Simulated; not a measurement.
# Photoemission of the MXene Ti3N2 with F ends, part 2 of 4

Wanted: the XPS lines and the band structure of the MXene Ti3N2 with F ends.

DFT, r2SCAN, plane-wave PAW, default files, scalar-relativistic.

So far, work function, upper face (eV): step 2 (relaxing the atoms) 4.12.

### Step 3. Layer-resolved bands, DOS and potential

This is the main run. States are solved along the surface zone's path and weighed by where they lie along the normal, since photoemission sees the top layers.

The input, input.yaml:

```yaml
crystal:
  lattice:
    - [3.024564953, 0.0, 0.0]
    - [-1.5122824765, 2.6193500847, 0.0]
    - [0.0, 0.0, 22.3]
  atoms:
    - { symbol: F, position: [0.6666666667, 0.3333333333, 0.6591746852] }
    - { symbol: Ti, position: [0.3333333333, 0.6666666667, 0.6039832549], spin: -0.6 }
    - { symbol: "N", position: [0.0, 0.0, 0.555886707] }
    - { symbol: Ti, position: [0.6666666667, 0.3333333333, 0.5], spin: -0.6 }
    - { symbol: "N", position: [0.3333333333, 0.6666666667, 0.444113293] }
    - { symbol: Ti, position: [0.0, 0.0, 0.3960167451], spin: -0.6 }
    - { symbol: F, position: [0.6666666667, 0.3333333333, 0.3408253148] }
magnetization:
  spin_polarized: true
kpoints:
  mp_grid: { grid: [18, 18, 1] }
scf:
  occupations: { method: fermi_dirac, width: 0.05 }
  n_extra_bands: 8
hamiltonian:
  xc: r2scan
  pseudopotentials: { kind: paw }
output:
  forces: true
  write_potential: true
  volumetric_format: []
  efg: { contact_densities: true }
  dos:
    projected: true
    de: 0.05
    e_range: [-30, 12]
    method: { smearing: { sigma: 0.15, scheme: gaussian } }
  eigenstates:
    kpoints:
      - [0.33333333, 0.33333333, 0.0]
      - [0.31666667, 0.31666667, 0.0]
      - [0.3, 0.3, 0.0]
      - [0.28333333, 0.28333333, 0.0]
      - [0.26666667, 0.26666667, 0.0]
      - [0.25, 0.25, 0.0]
      # [... 40 more points ...]
      - [0.36666667, 0.26666667, 0.0]
      - [0.35, 0.3, 0.0]
    e_range: [-8.0, 4.0]
    unfold:
      supercell_matrix: [[1, 0, 0], [0, 1, 0], [0, 0, 1]]
      layers:
        axis: 3
        edges: [0.161453, 0.431087, 0.431187, 0.568813, 0.568913, 0.838546]
```

Launch:

```bash
dft run input.yaml --threads 8 --pin off --max-ram 12288MiB --backend cpu --events-out ev --progress --plain --runs-dir out
```

Numbers of over 12 decimals in the logs are rounded to 6 here.

Output:

```text
[...]
Crystal: 7 atoms, lattice volume = 176.669 Å³
Basis set: ecut = 500 eV, 4533 PW (Γ), exchange–correlation on 96×96×720 points (64 copies of the dense FFT grid, shifted against one another)
Bands: 38, of which v1, the nominal top of the filled ones, is band 30 counted from 1 (29 counted from 0)
Symmetry: 12 space group operations
[...]
k-points: 37 of 324
[...]
Starting moments: Σ|m| = 1.8 μB on 3 of 7 sites
[...]
SCF iter   1: F=—  HF=-9920.891908 eV  |F-HF|=—  |Δ(HF+E_count)|=         —  Δρ=5.88e-2 (↑5.00e-2 ↓5.88e-2)  dr2=2.96e1  dr2_τ=5.56e-1  dr2_m=1.80e-1  M=-0.833 μB ∫|m|=0.881 μB  β_m=0.56  ethr=3.10e-3  ⟨swp⟩=8.4  Hψ=13778  notcnv=0
[...]
SCF iter  17: F=-9913.592954 eV  HF=-9913.592954 eV  |F-HF|=6.39e-9  |Δ(HF+E_count)|=   1.36e-8  Δρ=4.94e-7 (↑4.80e-7 ↓4.94e-7)  dr2=1.10e-9  dr2_τ=1.38e-11  dr2_m=7.04e-11  M=-1.156 μB ∫|m|=1.549 μB  ethr=5.75e-12  ⟨swp⟩=8.6  Hψ=16087  notcnv=0
SCF 1 converged in 17 iterations: F = -9913.592954 eV  dr2 = 1.10e-9
[...]
this state was not tested for a lower state beside it, because the mixer in use, unlike msr1, does not test its closes by its own steps (another_mixer; see scf.mixing.algorithm and scf.lower_state_search)
NSCF: frozen V_eff on 48 k-points
SCF converged after 17 iterations
Magnetization: -1.1556 μB (29.4222 up, 30.5778 down)
Absolute magnetization: 1.5498 μB (∫|ρ↑−ρ↓|, with the PAW one-centre terms)
[...]
Per-site moments (μB) at R_I (Å): [(-0.014141, 0.881257), (-0.445011, 0.845343), (-0.018744, 0.845343), (0.142114, 0.884957), (-0.018744, 0.845343), (-0.445011, 0.845343), (-0.014141, 0.881257)]
Free energy (F): -9913.592954 eV
[...]
Internal energy: -9913.566553 eV  (E = F + TS)
E sigma→0 (E₀):  -9913.579753 eV
Entropy (-TS):   -0.026401 eV (-3.772 meV/atom)
Fermi energy:    3.402370 eV
[...]
--- Forces (eV/Å), atoms counted from 1 ---
  atom   1  F     -0.00000000    -0.00000000     0.00951593
  atom   2  Ti     0.00000000     0.00000000    -0.04598867
  atom   3  N     -0.00000000    -0.00000000     0.02553590
  atom   4  Ti     0.00000000     0.00000000     0.00000000
  atom   5  N      0.00000000     0.00000000    -0.02553590
  atom   6  Ti    -0.00000000    -0.00000000     0.04598867
  atom   7  F      0.00000000     0.00000000    -0.00951593
  max |Σ_I F_I| component: 2.78e-17 eV/Å
--- PAW observables at the nuclei: V_zz in 10²¹ V/m², potentials from the cell's mean, atoms counted from 1 ---
  atom   1  F  V_zz =    -1.200342   η = 0.0000   by run symmetry: allowed
            electrostatic potential = -731.703578 V   contact ρ = 3120.240110 e/Å³   contact ρ_s (e/Å³): all electrons -0.079625, valence -0.116852
  atom   2  Ti V_zz =    +2.021062   η = 0.0000   by run symmetry: allowed
[...]
atom   3  N  V_zz =    +0.220137   η = 0.0000   by run symmetry: allowed
[...]
atom   4  Ti V_zz =    +0.302339   η = 0.0000   by run symmetry: allowed
[...]
atom   5  N  V_zz =    +0.220137   η = 0.0000   by run symmetry: allowed
[...]
atom   6  Ti V_zz =    +2.021062   η = 0.0000   by run symmetry: allowed
[...]
atom   7  F  V_zz =    -1.200342   η = 0.0000   by run symmetry: allowed
[...]
--- Band table (eV; the first three rows and the last of 74) ---
  k-point 0 ↑: bands = [... 26 lower, -0.8184, -0.8184, 2.9504, 2.9504, 3.1282, 4.2415, 4.2415, 4.5675, ... 4 higher]
  k-point 1 ↑: bands = [... 26 lower, -0.9464, -0.8611, 2.8748, 3.0107, 3.1580, 4.2063, 4.2723, 4.4713, ... 4 higher]
  k-point 2 ↑: bands = [... 26 lower, -1.1855, -0.9727, 2.6299, 3.1821, 3.2848, 4.1421, 4.3622, 4.4192, ... 4 higher]
  k-point 36 ↓: bands = [... 26 lower, -2.2169, -2.2169, 3.2746, 3.2746, 3.5789, 3.9086, 3.9086, 3.9675, ... 4 higher]
```

Wall time 54 s (8 threads of Arm Neoverse N1, shared host); peak memory 1.5 GiB; 6.8 min of CPU time.

In the SCF lines HF is the Harris–Foulkes energy and dr2 the Hartree energy of the density residual, in eV; the loop may stop once dr2 is under the threshold and the program's other checks hold. Hψ counts applications of the Hamiltonian.

This step gave:

```
free energy                                    : -9913.5930 eV
energy at zero smearing                        : -9913.5798 eV
smearing term TS                               : 0.02640 eV
Fermi energy                                   : 3.402 eV
magnetization                                  : -1.156 μB
absolute magnetization                         : 1.550 μB
site moments                                   : -0.01414, -0.4450, -0.01874, 0.1421, -0.01874, -0.4450, -0.01414 μB
zero of energy                                 : Fermi level
share of occupied states in no projected shell : 0.0055 of the occupied states in the window
DOS at the Fermi level                         : 3.252 states/eV/cell
work function, upper face                      : 4.135 eV
work function, lower face                      : 4.135 eV
```

A(k,E), total, spin up over k along the path and E. Zero: Fermi level.

Values in eV⁻¹, 12 rows by 16 columns, each cell a mean:
```
3.03 2.43 2.16 2.73 3.67 3.93 4.48 4.16 3.47 2.93 2.63 1.31 0.80 1.13 2.59 3.06
2.37 1.17 0.78 0.84 1.32 1.72 1.46 1.59 2.34 2.33 1.36 1.14 1.09 1.11 0.95 2.04
0.48 1.55 1.91 1.72 1.85 2.29 2.68 2.49 1.20 0.40 0.27 0.26 0.27 0.25 0.55 0.63
0.15 0.22 0.45 0.72 0.65 0.43 0.38 0.41 0.85 0.80 0.25 0.16 0.15 0.27 0.74 0.16
0.09 0.11 0.13 0.16 0.17 0.17 0.17 0.17 0.19 0.52 0.96 0.66 0.45 0.85 0.21 0.09
0.08 0.09 0.10 0.12 0.14 0.16 0.18 0.17 0.15 0.15 0.25 0.61 0.81 0.31 0.10 0.08
0.10 0.11 0.12 0.15 0.22 0.35 0.53 0.43 0.28 0.21 0.19 0.20 0.22 0.16 0.12 0.10
0.19 0.21 0.27 0.47 1.26 2.46 2.77 2.71 1.91 1.15 0.81 0.79 0.79 0.40 0.23 0.19
1.13 1.33 1.92 2.78 2.69 1.75 1.55 1.56 2.20 2.43 2.23 2.06 2.00 2.18 1.46 1.14
3.16 3.48 3.24 2.48 2.00 1.76 1.50 1.63 1.87 2.20 2.36 2.30 2.29 2.49 3.27 3.16
2.12 1.59 1.25 1.23 1.34 1.31 1.29 1.30 1.33 1.31 1.29 1.41 1.44 1.48 1.64 2.11
1.59 1.51 1.59 1.69 1.77 2.34 2.84 2.62 1.97 1.77 1.99 2.05 2.22 1.99 1.61 1.60
```
Columns: k along the path (Å⁻¹) from 0 to 3.28; rows upwards: E (eV) from -7.7 to 1.29.

A(k,E), total, spin dn over k along the path and E. Zero: Fermi level.

Values in eV⁻¹, 12 rows by 16 columns, each cell a mean:
```
1.96 2.23 2.12 2.52 2.09 2.56 3.29 2.99 2.08 2.00 3.27 4.11 3.76 3.78 3.20 2.00
3.65 2.29 2.01 2.23 3.21 2.86 2.36 2.58 3.13 3.40 2.07 0.76 0.55 0.75 2.07 3.82
1.64 2.11 1.56 1.27 1.62 2.79 3.42 3.19 2.48 1.60 1.19 1.09 1.07 1.07 0.90 1.38
0.25 0.53 1.37 1.80 1.72 1.35 1.18 1.22 1.21 0.56 0.30 0.26 0.26 0.27 0.83 0.30
0.12 0.15 0.20 0.25 0.26 0.24 0.24 0.25 0.35 0.91 0.76 0.32 0.24 0.69 0.43 0.12
0.09 0.10 0.12 0.14 0.15 0.18 0.19 0.19 0.17 0.21 0.55 0.96 1.00 0.57 0.13 0.09
0.10 0.11 0.13 0.15 0.20 0.30 0.42 0.36 0.25 0.20 0.20 0.24 0.27 0.18 0.12 0.10
0.18 0.19 0.23 0.36 0.87 2.03 2.57 2.40 1.46 0.81 0.58 0.56 0.56 0.32 0.20 0.18
0.83 0.95 1.47 2.49 2.88 2.11 1.74 1.83 2.51 2.51 2.26 2.09 2.04 1.99 1.14 0.84
2.96 3.46 3.48 2.73 2.15 1.88 1.62 1.76 2.00 2.36 2.42 2.35 2.34 2.61 3.31 2.97
2.45 1.80 1.35 1.23 1.35 1.31 1.27 1.29 1.34 1.30 1.34 1.47 1.48 1.54 1.81 2.43
1.58 1.27 1.57 1.65 1.52 1.99 2.43 2.23 1.68 1.65 1.89 1.86 1.83 1.70 1.50 1.59
```
Columns: k along the path (Å⁻¹) from 0 to 3.28; rows upwards: E (eV) from -7.7 to 1.29.

A(k,E), top over k along the path and E. Zero: Fermi level.

Values in eV⁻¹, 12 rows by 16 columns, each cell a mean:
```
1.94 1.88 1.73 1.97 1.97 2.10 2.42 2.26 1.86 1.69 2.04 2.07 1.80 1.91 2.12 1.93
2.08 1.31 1.11 1.21 1.67 1.55 1.28 1.40 1.82 2.01 1.30 0.71 0.61 0.71 1.18 2.06
0.70 1.10 1.01 0.87 1.00 1.44 1.67 1.58 1.17 0.73 0.55 0.49 0.48 0.48 0.49 0.65
0.13 0.23 0.54 0.73 0.68 0.52 0.46 0.48 0.55 0.35 0.16 0.13 0.13 0.16 0.43 0.15
0.07 0.08 0.10 0.12 0.12 0.12 0.12 0.12 0.15 0.36 0.41 0.23 0.17 0.38 0.18 0.07
0.05 0.05 0.06 0.07 0.08 0.09 0.10 0.09 0.09 0.09 0.20 0.37 0.43 0.22 0.06 0.05
0.05 0.05 0.06 0.07 0.10 0.15 0.22 0.19 0.12 0.09 0.09 0.10 0.11 0.08 0.06 0.05
0.08 0.09 0.11 0.18 0.47 1.01 1.24 1.17 0.74 0.40 0.27 0.26 0.26 0.15 0.09 0.08
0.40 0.47 0.69 1.05 1.13 0.80 0.67 0.70 0.97 1.03 0.93 0.87 0.86 0.83 0.54 0.41
1.10 1.19 1.16 0.93 0.73 0.66 0.58 0.62 0.68 0.81 0.88 0.86 0.85 0.93 1.13 1.10
0.72 0.60 0.53 0.56 0.76 0.87 0.86 0.87 0.82 0.64 0.56 0.60 0.60 0.62 0.64 0.72
0.95 0.81 1.03 1.26 1.46 2.00 2.43 2.24 1.66 1.41 1.41 1.42 1.49 1.32 1.01 0.96
```
Columns: k along the path (Å⁻¹) from 0 to 3.28; rows upwards: E (eV) from -7.7 to 1.29.

A(k,E), middle over k along the path and E. Zero: Fermi level.

Values in eV⁻¹, 12 rows by 16 columns, each cell a mean:
```
1.11 0.90 0.82 1.32 1.82 2.28 2.92 2.63 1.82 1.56 1.82 1.28 0.96 1.09 1.55 1.20
1.86 0.84 0.57 0.65 1.20 1.48 1.26 1.37 1.82 1.70 0.82 0.47 0.43 0.44 0.66 1.74
0.71 1.47 1.45 1.26 1.47 2.20 2.76 2.52 1.34 0.53 0.37 0.36 0.37 0.34 0.47 0.71
0.14 0.28 0.74 1.07 1.01 0.73 0.64 0.68 0.97 0.66 0.22 0.16 0.15 0.22 0.71 0.17
0.08 0.10 0.14 0.17 0.18 0.18 0.18 0.18 0.24 0.71 0.91 0.52 0.36 0.79 0.29 0.08
0.08 0.09 0.10 0.12 0.13 0.16 0.18 0.17 0.15 0.17 0.40 0.82 0.96 0.44 0.10 0.08
0.10 0.11 0.13 0.16 0.22 0.34 0.50 0.42 0.27 0.21 0.21 0.24 0.26 0.17 0.12 0.11
0.21 0.23 0.28 0.47 1.20 2.47 2.85 2.77 1.88 1.15 0.85 0.83 0.83 0.42 0.24 0.21
1.15 1.34 2.01 3.17 3.30 2.25 1.94 1.98 2.77 2.88 2.61 2.40 2.33 2.50 1.52 1.16
3.91 4.56 4.39 3.35 2.69 2.33 1.96 2.15 2.49 2.92 3.01 2.93 2.93 3.24 4.30 3.92
3.14 2.19 1.54 1.35 1.16 0.89 0.83 0.85 1.02 1.33 1.52 1.69 1.71 1.79 2.18 3.11
1.28 1.15 1.11 0.81 0.37 0.34 0.39 0.37 0.32 0.60 1.06 1.08 1.08 1.05 1.09 1.27
```
Columns: k along the path (Å⁻¹) from 0 to 3.28; rows upwards: E (eV) from -7.7 to 1.29.

Peaks of A(k,E) at the labelled points: for each region the eleven nearest the zero at most, each over 6 % of that point's highest, less those above the energy where the solved bands run out; weight and spread sum the levels within three half widths or 0.3 eV, so near peaks share levels. Peaks of the spectral function, the first 40 of 57 rows:

| point | weight on | E (eV) | A (1/eV) | weight near the peak | rms spread of levels (eV) |
| --- | --- | --- | --- | --- | --- |
| K | total | -7.14 | 4 | 2 | 0.054 |
| K | total | -6.3 | 9.025 | 6 | 0.101 |
| K | total | -5.58 | 7.014 | 5 | 0.197 |
| K | total | 0.46 | 9.485 | 9 | 0.251 |
| K | total | 1.28 | 5.937 | 3 | 0.019 |
| K | top | -7.16 | 0.867 | 0.384 | 0.054 |
| K | top | -6.28 | 1.264 | 0.811 | 0.109 |
| K | top | -5.58 | 1.447 | 1.027 | 0.187 |
| K | top | -0.08 | 1.746 | 2.671 | 0.257 |
| K | top | 0.48 | 3.345 | 2.419 | 0.128 |
| K | top | 1.28 | 2.51 | 1.37 | 0.019 |
| K | middle | -7.12 | 2.282 | 1.229 | 0.054 |
| K | middle | -6.3 | 6.495 | 4.371 | 0.097 |
| K | middle | -5.58 | 4.112 | 2.939 | 0.203 |
| K | middle | 0.38 | 3.036 | 2.74 | 0.227 |
| K | middle | 1.32 | 0.925 | 0.258 | 0.018 |
| Γ | total | -6.74 | 3.944 | 2 | 0.005 |
| Γ | total | -5.5 | 6.858 | 4 | 0.015 |
| Γ | total | -4.28 | 7.164 | 6 | 0.177 |
| Γ | total | -0.84 | 4.735 | 6 | 0.234 |
| Γ | total | -0.34 | 8.123 | 8 | 0.259 |
| Γ | total | 1.12 | 9.969 | 10 | 0.25 |
| Γ | top | -6.74 | 1.342 | 0.66 | 0.005 |
| Γ | top | -5.5 | 1.125 | 0.607 | 0.015 |
| Γ | top | -4.3 | 1.596 | 1.421 | 0.184 |
| Γ | top | -0.84 | 1.388 | 1.384 | 0.243 |
| Γ | top | -0.22 | 2.343 | 1.668 | 0.117 |
| Γ | top | 1.08 | 2.862 | 2.97 | 0.239 |
| Γ | middle | -6.74 | 1.258 | 0.678 | 0.005 |
| Γ | middle | -5.5 | 4.601 | 2.783 | 0.015 |
| Γ | middle | -4.28 | 3.975 | 3.15 | 0.166 |
| Γ | middle | -0.4 | 3.972 | 3.403 | 0.219 |
| Γ | middle | 1.16 | 4.315 | 4.056 | 0.232 |
| M | total | -7.26 | 4.392 | 6 | 0.267 |
| M | total | -6.46 | 3.99 | 3 | 0.287 |
| M | total | -5.76 | 6.45 | 5 | 0.219 |
| M | total | -5.16 | 4.314 | 6 | 0.383 |
| M | total | -4.82 | 4.12 | 4 | 0.211 |
| M | total | -0.58 | 1.957 | 1 | 0 |
| M | total | 0.16 | 2.208 | 1 | 0 |

The DOS has structure finer than the step of the table below, so its rows give means over 1 eV, whole bins alone (the curve runs from -29.4 to 1.07 eV). Peaks (eV: height): total -27.4: 12.1, -16.7: 6.84, -7.8: 13.1, -5.6: 9.43; Ti 3d -16.7: 0.963, -7.8: 1.07, -5.6: 2.73; F 2p -7.8: 11.5; N 2p -8.1: 0.968, -7.1: 2.23, -5.6: 5.94; Ti 4s -27.4: 0.451, -16.8: 0.544, -8.1: 0.394, -7.1: 0.388.

* holds the states left over by the projection beside any projected weight of its own. The DOS by E, zero at the Fermi level; means over each step; 7 of 8 lines; values in states/eV/cell:

| E (eV) | total | Ti 3d | F 2p | N 2p | Ti 4s | Ti 4p* | N 2s |
| --- | --- | --- | --- | --- | --- | --- | --- |
| -28 | 0.843 | 0.0178 | 0.00149 | 2.9e-4 | 0.0466 | 0.0146 | 1.0e-4 |
| -27 | 3.16 | 0.0935 | 0.00598 | 7.5e-4 | 0.0957 | 0.0550 | 1.8e-4 |
| -26 | 0 | 0 | 0 | 0 | 0 | 0 | 0 |
| -25 | 0 | 0 | 0 | 0 | 0 | 0 | 0 |
| -24 | 0 | 0 | 0 | 0 | 0 | 0 | 0 |
| -23 | 0 | 0 | 0 | 0 | 0 | 0 | 0 |
| -22 | 0 | 0 | 0 | 0 | 0 | 0 | 0 |
| -21 | 0 | 0 | 0 | 0 | 0 | 0 | 0 |
| -20 | 0 | 0 | 0 | 0 | 0 | 0 | 0 |
| -19 | 0 | 0 | 0 | 0 | 0 | 0 | 0 |
| -18 | 0.278 | 0.00524 | 3.6e-4 | 6.3e-4 | 0.107 | 0.00636 | 0.156 |
| -17 | 3.31 | 0.430 | 0.00306 | 0.00663 | 0.339 | 0.0874 | 2.43 |
| -16 | 0.411 | 0.0520 | 2.0e-4 | 4.1e-4 | 0.0136 | 0.0120 | 0.331 |
| -15 | 0 | 0 | 0 | 0 | 0 | 0 | 0 |
| -14 | 0 | 0 | 0 | 0 | 0 | 0 | 0 |
| -13 | 0 | 0 | 0 | 0 | 0 | 0 | 0 |
| -12 | 0 | 0 | 0 | 0 | 0 | 0 | 0 |
| -11 | 0 | 0 | 0 | 0 | 0 | 0 | 0 |
| -10 | 1.7e-4 | 2.4e-5 | 1.0e-4 | 2.2e-5 | 1.7e-5 | 4.8e-7 | 0 |
| -9 | 2.87 | 0.294 | 2.21 | 0.181 | 0.143 | 0.0212 | 0.00806 |
| -8 | 9.08 | 0.767 | 7.53 | 0.467 | 0.179 | 0.0784 | 0.0251 |
| -7 | 2.26 | 0.368 | 0.609 | 1.05 | 0.162 | 0.0400 | 0.0287 |
| -6 | 5.61 | 1.42 | 0.391 | 3.56 | 0.0805 | 0.138 | 0.00617 |
| -5 | 3.97 | 0.979 | 0.278 | 2.59 | 0.0326 | 0.0757 | 0.00984 |
| -4 | 0.214 | 0.0474 | 0.0186 | 0.144 | 0.00106 | 0.00281 | 5.2e-4 |
| -3 | 0.146 | 0.136 | 0.00542 | 0.00280 | 1.2e-4 | 0.00182 | 1.3e-5 |
| -2 | 0.848 | 0.765 | 0.0311 | 0.0403 | 4.9e-4 | 0.0110 | 1.4e-4 |
| -1 | 1.50 | 1.33 | 0.0482 | 0.0972 | 0.00389 | 0.0180 | 0.00156 |
| 0 | 3.38 | 2.99 | 0.109 | 0.224 | 0.0143 | 0.0340 | 0.00481 |

Simulated valence spectra by photon energy, shown to 13 eV, since a deeper line would dwarf them at some energies; the 100 % can be that line's tail at the edge; this run's widths, added to any smearing of the DOS itself: Gaussian 0.2 eV, Lorentzian 0.2 eV. Intensity against binding energy, zero at the Fermi level; values in % of the maximum within 13 eV:

| binding energy (eV) | 21.2 eV | 40.8 eV | 150 eV | 1486.7 eV | 9251.7 eV |
| --- | --- | --- | --- | --- | --- |
| -1 | 0.657 | 0.443 | 0.488 | 0.473 | 0.315 |
| 0 | 14.6 | 10.2 | 11.8 | 10.2 | 3.74 |
| 1 | 13.4 | 9.18 | 10.8 | 9.31 | 2.82 |
| 2 | 8.43 | 5.71 | 6.71 | 5.78 | 1.55 |
| 3 | 2.13 | 1.32 | 1.40 | 1.29 | 0.731 |
| 4 | 4.23 | 2.04 | 1.62 | 1.52 | 1.27 |
| 5 | 54.4 | 24.0 | 17.8 | 15.9 | 12.0 |
| 6 | 66.3 | 29.4 | 22.3 | 21.0 | 20.4 |
| 7 | 35.9 | 20.9 | 17.8 | 22.5 | 45.8 |
| 8 | 96.9 | 98.6 | 98.6 | 99.3 | 88.0 |
| 9 | 25.7 | 25.0 | 24.9 | 26.6 | 36.1 |
| 10 | 1.67 | 1.51 | 1.49 | 1.72 | 2.22 |
| 11 | 0.704 | 0.608 | 0.606 | 0.860 | 1.28 |
| 12 | - | 0.350 | 0.361 | 0.696 | 1.22 |

Maxima picked by a test of local sharpness, so broad peaks and shoulders can be missing; peaks within 0.45 eV of a curve's cut are left out. Valence peaks, by row:

| photon energy (eV) | binding energy (eV) | height (% of the maximum within 13 eV) | main shell | its share (%) |
| --- | --- | --- | --- | --- |
| 21.2 | 8 | 97.53 | F 2p | 80.93 |
| 21.2 | 7.15 | 40.42 | N 2p | 59.55 |
| 21.2 | 5.65 | 100 | N 2p | 77.07 |
| 21.2 | 0.35 | 23.99 | Ti 3d | 83.03 |
| 40.8 | 27.4 | 14.58 | F 2s | 88.73 |
| 40.8 | 16.75 | 13.97 | N 2s | 67.57 |
| 40.8 | 7.95 | 100 | F 2p | 90.46 |
| 40.8 | 7.15 | 24.49 | F 2p | 50.51 |
| 40.8 | 5.65 | 43.78 | N 2p | 59.65 |
| 40.8 | 0.35 | 16.58 | Ti 3d | 88.07 |
| 150 | 27.4 | 84.16 | F 2s | 97.59 |
| 150 | 16.75 | 30.96 | N 2s | 81.17 |
| 150 | 7.95 | 100 | F 2p | 90.3 |
| 150 | 7.2 | 21.36 | F 2p | 60.57 |
| 150 | 5.65 | 33.33 | Ti 3d | 48.25 |
| 150 | 0.35 | 19.04 | Ti 3d | 92.42 |
| 1487 | 27.4 | 1034 | F 2s | 99.2 |
| 1487 | 16.75 | 244.3 | N 2s | 93.38 |
| 1487 | 8 | 100 | F 2p | 76.88 |
| 1487 | 7.15 | 25.93 | F 2p | 40.97 |
| 1487 | 5.65 | 29.49 | Ti 3d | 46.17 |
| 1487 | 0.35 | 16.69 | Ti 3d | 86.14 |
| 9252 | 27.4 | 2638 | F 2s | 98.42 |
| 9252 | 16.75 | 541.4 | N 2s | 87.57 |
| 9252 | 8.15 | 100 | Ti 4s | 46.35 |
| 9252 | 7.1 | 51.21 | Ti 4s | 77.82 |
| 9252 | 5.65 | 21.23 | Ti 4s | 52.88 |
| 9252 | 0.4 | 7.04 | Ti 3d | 33.86 |

From the Fermi level. The planar mean, electrostatic potential by z:

| z (Å) | planar mean, electrostatic potential (eV) |
| --- | --- |
| 0 | 4.13 |
| 1 | 4.13 |
| 2 | 4.13 |
| 3 | 4.13 |
| 4 | 4.13 |
| 5 | 4.13 |
| 6 | 4.10 |
| 7 | 1.48 |
| 8 | -8.41 |
| 9 | -13.2 |
| 10 | -10.4 |
| 11 | -12.7 |
| 12 | -8.58 |
| 13 | -11.6 |
| 14 | -9.87 |
| 15 | -3.53 |
| 16 | 4.02 |
| 17 | 4.13 |
| 18 | 4.14 |
| 19 | 4.14 |
| 20 | 4.14 |
| 21 | 4.14 |
| 22 | 4.14 |

(Continued in part 3 of 4.)

[Logs are printed without paths, hosts, clocks, repeated set-up lines and the standing remarks that a program may print on its own settings, such as how far it seeks lower states.]

[Hosts, paths, dates, database ids (printed as entryN), source tags and the programs' standing remarks are cut or masked in the printed files.]

[Maps of the electrostatic potential energy from the program leave out the sawtooth potential of an applied field or a dipole correction, so their vacuum need not be flat; work functions include it.]
